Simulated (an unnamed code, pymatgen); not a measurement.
# Indexing a powder pattern

A single-phase powder gives the lines below with Co Kα1 X-rays, λ = 1.78896 Å. It contains Ba, Ni and Ti.

Calculated pattern (pymatgen): kinematic powder X-ray diffraction, neutral independent atoms without anomalous dispersion, Lorentz-polarisation factor of an unpolarised beam without monochromator, no thermal factor. Listed are lines of intensity 2 or more between 0° and 80°.

2θ in degrees (relative intensity): 24.778 (30), 32.879 (16), 35.693 (100), 36.057 (15), 37.634 (75), 47.185 (51), 51.641 (10), 54.015 (8.1), 60.542 (42), 60.786 (13), 65.871 (35), 68.944 (16), 72.529 (7.6), 75.605 (2.5), 76.484 (3.4), 78.516 (2.7)

**Task.** Index the lines, give the cell and say what the absences tell of the space group.

The lines index on tetragonal axes, where 1/d² = (h² + k²)/a² + l²/c². Least squares over the listed lines gives 1/a² = 0.050051 and 1/c² = 0.007482 Å⁻².

```
2θ (°)  1/d² obs  hkl  1/d² calc
24.778   0.05753  101    0.05753
32.879   0.10010  110    0.10010
35.693   0.11739  103    0.11739
36.057   0.11972  004    0.11972
37.634   0.13003  112    0.13003
47.185   0.20021  200    0.20020
51.641   0.23711  105    0.23711
54.015   0.25774  211    0.25774
60.542   0.31760  213    0.31759
60.786   0.31992  204    0.31992
65.871   0.36946  116    0.36946
68.944   0.40040  220    0.40040
72.529   0.43731  215    0.43731
75.605   0.46957  206    0.46956
76.484   0.47887  008    0.47887
78.516   0.50051  310    0.50051
```

Cell: a = 4.4699 Å, c = 11.5607 Å; volume 231.0 Å³.

All indices obey h+k+l=2n, so the lattice is body-centred (I). The space group sets no further condition on zones or rows. Absences alone leave I4, I-4, I4/m, I422, I4mm, I-4m2, I-42m and I4/mmm; intensities must choose among them. The listed lines don't settle it: they also obey conditions that the true group lacks (for one, 00l: l=4n), since the lines that break them are weak, overlapped or out of range. Groups such as I4_1 and I4_122, each with conditions of its own, can't be excluded from this list.

The lines alone don't give the cell's content. In the model, 2 formula units of BaTi3Ni fill the cell, 23.1 Å³ a site, density 4.88 g/cm³.

The structure behind the pattern is BaTi3Ni in I-4m2 (no. 119):

| site | atom | x | y | z |
| --- | --- | --- | --- | --- |
| 2a | Ba | 0 | 0 | 0 |
| 2d | Ni | 1/2 | 0 | 1/4 |
| 2c | Ti | 0 | 1/2 | 1/4 |
| 4e | Ti | 0 | 0 | 0.3456 |

A made-up structure: cell and coordinates come from a PBE relaxation of a made-up starting structure.

Wall times of the underlying runs (BaTi3Ni), all on 4 threads of Arm Neoverse V2, shared host:

| program | run | level | atoms | k-mesh | cutoff | wall time |
| --- | --- | --- | --- | --- | --- | --- |
| pymatgen | X-ray powder pattern | – | – | – | – | 0.92 s |
| unnamed code | cell relaxation | PBE, spin-polarised | 5 | 8×8×8 | 420 eV | 2.6 min |

[Logs are printed without paths, hosts, clocks, repeated set-up lines and the standing remarks that a program may print on its own settings, such as how far it seeks lower states.]

[A formula made up here can match a known compound.]
